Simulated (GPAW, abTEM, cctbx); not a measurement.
# BeTe: the scripts behind a bonding study

Short scripts, each with its output. The structure was built from the zinc-blende structure type, with a starting volume within about 10 % of a database entry's, and then relaxed; it need not be the stable form.

**1. Relax the structure**

```text
cell
1.0
     0.000000000    2.779466038    2.779466038
     2.779466038    0.000000000    2.779466038
     2.779466038    2.779466038    0.000000000
Be Te
1 1
Direct
0.000000000 0.000000000 0.000000000
0.750000000 0.750000000 0.750000000
```

```python
from ase.constraints import FixSymmetry
from ase.filters import FrechetCellFilter
from ase.io import read, write
from ase.optimize import BFGS
from ase.parallel import parprint
from gpaw import GPAW, PW, FermiDirac

atoms = read("start.vasp")
atoms.set_constraint(FixSymmetry(atoms))
atoms.calc = GPAW(mode=PW(570), xc="PBE", kpts={"size": (6, 6, 6), "gamma": True},
                 occupations=FermiDirac(0.1), maxiter=120, symmetry={"tolerance": 1e-5}, txt="relax.txt")
BFGS(FrechetCellFilter(atoms), maxstep=0.15).run(fmax=0.03, steps=40)
parprint("cell  %.4f %.4f %.4f  %.2f %.2f %.2f" % tuple(atoms.cell.cellpar()))
parprint("volume %.3f A^3, largest force %.3f eV/A, largest stress %.2f GPa" % (atoms.get_volume(), abs(atoms.get_forces()).max(), 160.218 * abs(atoms.get_stress()).max()))
atoms.set_constraint()
write("relaxed.vasp", atoms, direct=True)
```

```console
$ OMP_NUM_THREADS=1 gpaw python run.py > gpaw.log
```

```text
      Step        Energy          fmax
BFGS:    0       -7.611098        0.496124
BFGS:    1       -7.620704        0.400828
BFGS:    2       -7.639715        0.021865
cell  4.0040 4.0040 4.0040  60.00 60.00 60.00
volume 45.389 A^3, largest force 0.000 eV/A, largest stress 0.15 GPa
```

Time: 22 s on 1 core of Intel(R) Xeon(R) Processor @ 2.80GHz (Skylake/Cascade Lake) (shared host), peak memory 0.17 GiB.

**2. Build the all-electron density and subtract free atoms**

```text
cell
1.0
     0.000000000    2.831220625    2.831220625
     2.831220625    0.000000000    2.831220625
     2.831220625    2.831220625    0.000000000
Te Be
1 1
Direct
0.250000000 0.250000000 0.250000000
0.000000000 0.000000000 0.000000000
```

```python
import numpy as np
from ase.io import read
from ase.units import Bohr
from gpaw import GPAW, PW, FermiDirac
from gpaw.calculator import GPAW as OldGPAW
from gpaw.mpi import serial_comm, world
from scipy.special import erfc
from scipy.spatial import cKDTree

atoms = read("cell.vasp")
atoms.calc = GPAW(mode=PW(450), xc="PBE", kpts={"size": (7, 7, 7), "gamma": True},
                 occupations=FermiDirac(0.1), maxiter=120, symmetry={"tolerance": 1e-5}, txt="scf.txt")
atoms.get_potential_energy()
rho = atoms.calc.get_all_electron_density(gridrefinement=2)
moments = atoms.get_magnetic_moments() if atoms.calc.get_number_of_spins() == 2 else np.zeros(len(atoms))
total = atoms.get_magnetic_moment() if moments.any() else 0.0
if world.rank == 0:
    free = OldGPAW(mode=PW(450), xc="PBE", txt=None, communicator=serial_comm)
    neutral = atoms.copy()
    neutral.set_initial_magnetic_moments(None)
    free.initialize(neutral)
    free.set_positions(neutral)
    drho = rho - free.get_all_electron_density(gridrefinement=2)
    # GPAW starts from confined atoms: exchange their smooth part for that of the datasets' free atoms
    h = np.stack(np.meshgrid(*[np.fft.fftfreq(n, 1 / n) for n in drho.shape], indexing="ij"), -1)
    gabs = np.linalg.norm(h @ atoms.cell.reciprocal(), axis=-1)
    tails = np.fft.fftn(free.get_pseudo_density(gridrefinement=2))
    g, form, v0 = np.linspace(0, gabs.max(), 1500), {}, 0
    for e in set(atoms.symbols):
        idx = atoms.symbols.search(e)
        d = free.setups[idx[0]].data
        r, w = d.rgd.r_g * Bohr, d.rgd.r_g**2 * d.rgd.dr_g
        j0 = np.sinc(2 * g[:, None] * r)
        smooth = sum(f * p**2 for f, p in zip(d.f_j, d.phit_jg)) + np.sqrt(4 * np.pi) * d.nct_g
        full = sum(f * p**2 for f, p in zip(d.f_j, d.phi_jg)) + np.sqrt(4 * np.pi) * d.nc_g
        phase = sum(np.exp(-2j * np.pi * h @ s) for s in atoms.get_scaled_positions()[idx])
        tails -= np.interp(gabs, g, j0 @ (smooth * w)) * phase * drho.size / atoms.get_volume()
        form[e] = j0 @ (full * w)
        v0 += 2 * np.pi / 3 * 14.3996 * (full * w * r**2).sum() * len(idx)  # V A^3
    tails *= 0.5 * erfc((gabs - 1.8) / 0.25)  # the tails differ at long wavelengths alone
    drho += np.fft.ifftn(tails).real  # crystal minus superposed spherical free atoms
    np.save("drho.npy", drho)
    dv = atoms.get_volume() / drho.size
    print("grid", drho.shape, " electrons %.3f" % (rho.sum() * dv), " moved by bonding %.3f e" % (abs(drho).sum() * dv / 2))
    pts = np.indices(drho.shape).reshape(3, -1).T / drho.shape @ atoms.cell
    shifts = (np.indices((3, 3, 3)).reshape(3, -1).T - 1) @ atoms.cell
    images = (atoms.positions[None] + shifts[:, None]).reshape(-1, 3)
    dist, idx = cKDTree(images).query(pts, k=4)
    out = drho.ravel()[dist[:, 0] > 0.5]
    print("deformation density beyond 0.5 A of the nuclei: max %.3f, min %.3f e/A^3" % (out.max(), out.min()))
    tie = dist < dist[:, :1] + 1e-4
    q = -np.bincount((idx % len(atoms))[tie], (drho.ravel()[:, None] / tie.sum(1, keepdims=True) * tie)[tie], len(atoms)) * dv
    print("atom        x       y       z   Voronoi charge  moment")
    for a, s, c, m in zip(atoms, atoms.get_scaled_positions(), q, moments):
        print("%-2s%-3d %7.4f %7.4f %7.4f %10.3f %10.2f" % (a.symbol, a.index + 1, *s, c, m))
    np.savez("free.npz", g=g, **form)
    print("mean inner potential of superposed free atoms %.3f V" % (v0 / atoms.get_volume()))
    print("total magnetic moment %.3f muB" % total)
```

```console
$ OMP_NUM_THREADS=1 gpaw python run.py > gpaw.log
```

```text
grid (40, 40, 40)  electrons 56.000  moved by bonding 0.399 e
deformation density beyond 0.5 A of the nuclei: max 0.112, min -0.042 e/A^3
atom        x       y       z   Voronoi charge  moment
Te1    0.2500  0.2500  0.2500      0.040       0.00
Be2    0.0000  0.0000  0.0000     -0.040       0.00
mean inner potential of superposed free atoms 14.692 V
total magnetic moment 0.000 muB
```

Time: 9.2 s.

**3. Fourier-transform the difference**

```python
from cctbx import adptbx, crystal, miller, xray
from cctbx.eltbx import tiny_pse
import numpy as np

cs = crystal.symmetry(unit_cell=(5.6624, 5.6624, 5.6624, 90, 90, 90), space_group_symbol='Hall: F -4 2 3')  # F-43m
atoms = [  # label, site, U (iso, or U11 U22 U33 U12 U13 U23 in A^2), occupancy
    ("Te1", (0.25, 0.75, 0.75), 0.0000, 1),
    ("Be1", (0, 0, 0), 0.0000, 1),
]
xs = xray.structure(crystal_symmetry=cs)
for label, site, u, occ in atoms:
    u = adptbx.u_cif_as_u_star(cs.unit_cell(), u) if isinstance(u, tuple) else u
    xs.add_scatterer(xray.scatterer(label, site=site, u=u, occupancy=occ))
xs.scattering_type_registry(table="wk1995")
drho = np.load("drho.npy")
T = np.array([[-1, 1, 1], [1, -1, 1], [1, 1, -1]])  # conventional axes in terms of the primitive ones
dF = np.fft.ifftn(drho) * 181.55622  # electrons a conventional cell, indexed by primitive hkl
ms = miller.build_set(cs, anomalous_flag=False, d_min=0.9).sort("resolution")
iam = ms.structure_factors_from_scatterers(xs, algorithm="direct").f_calc()
p1 = xs.expand_to_p1()
z = np.array([tiny_pse.table(sc.scattering_type).atomic_number() for sc in p1.scatterers()])
x = np.array(p1.sites_frac())
free = np.load("free.npz")
print("static structure factors of the conventional cell: F in electrons, V (Mott-Bethe) in volts")
print("   h  k  l      d  |F| table  |F| free   |F| DFT   change   |V| free  |V| DFT  change %")
for h, d, table in list(zip(ms.indices(), ms.d_spacings().data(), iam.data()))[:16]:
    df = dF[tuple(np.rint(np.linalg.solve(T, h)).astype(int))]
    phase = np.exp(2j * np.pi * x @ h)
    f = sum(np.interp(1 / d, free["g"], free[sc.scattering_type]) * p for sc, p in zip(p1.scatterers(), phase))
    fz = (z * phase).sum()
    c = 14.3996 * d * d / (np.pi * cs.unit_cell().volume())
    v0, v1 = abs(fz - f) * c, abs(fz - f - df) * c
    print("%4d%3d%3d %7.4f %9.3f %9.3f %9.3f %8.3f %9.3f %8.3f %8s" % (h + (d, abs(table), abs(f), abs(f + df), abs(f + df) - abs(f), v0, v1, "%.1f" % (100 * (v1 / v0 - 1)) if v0 > 0.02 else "-")))
```

```console
$ python run.py
```

```text
static structure factors of the conventional cell: F in electrons, V (Mott-Bethe) in volts
   h  k  l      d  |F| table  |F| free   |F| DFT   change   |V| free  |V| DFT  change %
   1  1  1  3.2692   178.877   178.999   179.438    0.439     8.072    7.932     -1.7
   0  2  0  2.8312   163.503   163.561   163.365   -0.196     5.755    5.795      0.7
   0  2  2  2.0020   162.187   162.266   162.100   -0.165     6.246    6.263      0.3
   1  3  1  1.7073   145.912   145.931   145.599   -0.332     4.629    4.655      0.6
   2  2  2  1.6346   136.416   136.443   136.416   -0.027     3.748    3.750      0.1
   0  4  0  1.4156   140.467   140.396   140.225   -0.172     4.230    4.238      0.2
   1  3  3  1.2990   128.509   128.471   128.682    0.211     3.420    3.411     -0.3
   0  4  2  1.2662   120.491   120.492   120.528    0.036     2.894    2.893     -0.1
   2  4  2  1.1558   126.101   126.084   126.202    0.118     3.303    3.299     -0.1
   3  3  3  1.0897   116.142   116.189   116.228    0.039     2.774    2.773     -0.0
   1  5  1  1.0897   116.142   116.189   116.249    0.059     2.774    2.772     -0.1
   0  4  4  1.0010   115.292   115.378   115.459    0.080     2.748    2.746     -0.1
   1  5  3  0.9571   106.737   106.870   106.928    0.059     2.355    2.354     -0.1
   2  4  4  0.9437   100.348   100.509   100.609    0.100     2.057    2.055     -0.1
   0  6  0  0.9437   100.348   100.509   100.598    0.089     2.057    2.055     -0.1
```

Time: 0.47 s.

**4. Propagate a plane wave with and without the bonding term**

```python
import abtem
import numpy as np
from ase.build import make_supercell
from ase.io import read

abtem.config.set({"dask.lazy": False, "fft": "fftw", "diagnostics.progress_bar": False})
M = [[1, -1, 1], [1, -1, -1], [1, 1, -1]]  # rows: x, y and beam direction in the primitive cell's axes
unit = make_supercell(read("cell.vasp"), M)
unit.set_cell(list(unit.cell.lengths()) + [90, 90, 90], scale_atoms=True)
unit.positions[:, 2] += 0.7078  # keeps atomic planes off the slice boundaries
unit.wrap()
slab = unit * (2, 2, 72)
print(slab.get_chemical_formula(), "| box %.2f x %.2f x %.2f A" % tuple(slab.cell.lengths()))

# change of the potential by bonding, from the DFT deformation density (Poisson's equation term by term)
drho = np.load("drho.npy")
prim = read("cell.vasp")
h = np.stack(np.meshgrid(*[np.fft.fftfreq(n, 1 / n) for n in drho.shape], indexing="ij"), -1).reshape(-1, 3).astype(int)
g2 = ((h @ prim.cell.reciprocal()) ** 2).sum(1)
keep = (g2 > 0) & (g2 < 2.5**2)
shape = (162, 162, 32)
vg = np.zeros(shape, complex)
hm = h[keep] @ np.array(M).T
move = np.exp(-2j * np.pi * hm[:, 2] * (0.7078 / unit.cell[2, 2] - 0.5 / shape[2]))  # the same shift, sampled at mid-points
vg[tuple(hm.T % np.array(shape)[:, None])] = -14.3996 / np.pi * (np.fft.fftn(drho).ravel() / drho.size)[keep] / g2[keep] * move
dV = np.fft.ifftn(vg).real * vg.size
dV = dV.reshape(162, 162, 4, 8).mean(3) * unit.cell[2, 2] / 4  # V A, projected in each slice
dV = np.tile(dV.transpose(2, 0, 1), (72, 2, 2))


def build(atoms):
    p = abtem.Potential(atoms, gpts=(324, 324), slice_thickness=[slab.cell[2, 2] / 288] * 288,
                        parametrization="lobato", projection="infinite", exit_planes=24).build()
    p.array[:] += BONDING * dV
    return p


sigmas = {'Te': 0.069, 'Be': 0.098}  # r.m.s. displacement along each axis, A
u = np.array([sigmas[s] for s in slab.symbols])[:, None]
rng = np.random.default_rng(908)


def potentials():
    for _ in range(3):  # frozen phonons, one configuration at a time
        atoms = slab.copy()
        atoms.positions += u * rng.standard_normal((len(atoms), 3))
        atoms.wrap()
        yield build(atoms)


for label, BONDING in (("IAM", 0.0), ("DFT", 1.0)):
    print("=====", label)
    rng = np.random.default_rng(908)  # the same displacements for both
    potential = build(slab)
    print("grid", potential.gpts, "slices", potential.num_slices)
    thickness = potential.exit_thicknesses
    wave = abtem.PlaneWave(energy=300000)
    dp = np.mean([wave.multislice(p).diffraction_patterns(max_angle="valid").array for p in potentials()], axis=0)
    hkl = [(0, 0, 0), (2, 0, 0), (2, 2, 0)]
    nx, ny = dp.shape[-2:]
    print("intensity of each beam, fraction of the incident wave")
    print("  t (A)" + "".join("%9s" % " ".join(map(str, h)) for h in hkl) + "  diffuse    total")
    grid = np.zeros((nx, ny), bool)
    grid[nx // 2 % 2::2, ny // 2 % 2::2] = True
    for t, a in list(zip(thickness, dp))[1:]:
        idx = [np.rint(np.array(M) @ np.linalg.solve([[-1, 1, 1], [1, -1, 1], [1, 1, -1]], h)).astype(int) for h in hkl]
        print("%7.1f" % t + "".join("%9.5f" % a[nx // 2 + i[0] * 2, ny // 2 + i[1] * 2] for i in idx) + "%9.4f%9.4f" % (a[~grid].sum(), a.sum()))
```

```console
$ python run.py
```

```text
Be1152Te1152 | box 11.32 x 11.32 x 407.70 A
===== IAM
grid (324, 324) slices 288
intensity of each beam, fraction of the incident wave
  t (A)    0 0 0    2 0 0    2 2 0  diffuse    total
   34.0  0.80653  0.01144  0.01085   0.0168   0.9988
   67.9  0.64753  0.02450  0.01360   0.0522   0.9960
  101.9  0.75131  0.01839  0.00229   0.0795   0.9938
  135.9  0.81677  0.00856  0.00292   0.0839   0.9933
  169.9  0.71011  0.01937  0.00647   0.0915   0.9926
  203.8  0.63763  0.03519  0.00273   0.1060   0.9912
  237.8  0.67740  0.03244  0.00073   0.1160   0.9903
  271.8  0.68954  0.02973  0.00198   0.1177   0.9899
  305.8  0.63478  0.04036  0.00132   0.1211   0.9894
  339.7  0.60541  0.04777  0.00029   0.1261   0.9888
  373.7  0.62600  0.04268  0.00071   0.1299   0.9882
  407.7  0.63258  0.03966  0.00090   0.1318   0.9878
===== DFT
grid (324, 324) slices 288
intensity of each beam, fraction of the incident wave
  t (A)    0 0 0    2 0 0    2 2 0  diffuse    total
   34.0  0.80585  0.01154  0.01088   0.0168   0.9988
   67.9  0.64778  0.02437  0.01349   0.0523   0.9960
  101.9  0.75333  0.01791  0.00219   0.0795   0.9938
  135.9  0.81747  0.00823  0.00291   0.0839   0.9933
  169.9  0.70960  0.01922  0.00630   0.0917   0.9926
  203.8  0.63947  0.03457  0.00255   0.1064   0.9912
  237.8  0.68114  0.03142  0.00066   0.1163   0.9902
  271.8  0.69188  0.02898  0.00184   0.1180   0.9899
  305.8  0.63626  0.03973  0.00120   0.1216   0.9894
  339.7  0.60854  0.04670  0.00023   0.1267   0.9887
  373.7  0.63001  0.04148  0.00063   0.1304   0.9881
  407.7  0.63496  0.03883  0.00079   0.1323   0.9877
```

Time: 36 s.

[Outputs are excerpts: Python notices, other lines and further rows are left out; steps that failed or that the build refused (PBEsol, TPSS) are not shown.]

[Logs are printed without paths, hosts, clocks, repeated set-up lines and the standing remarks that a program may print on its own settings, such as how far it seeks lower states.]
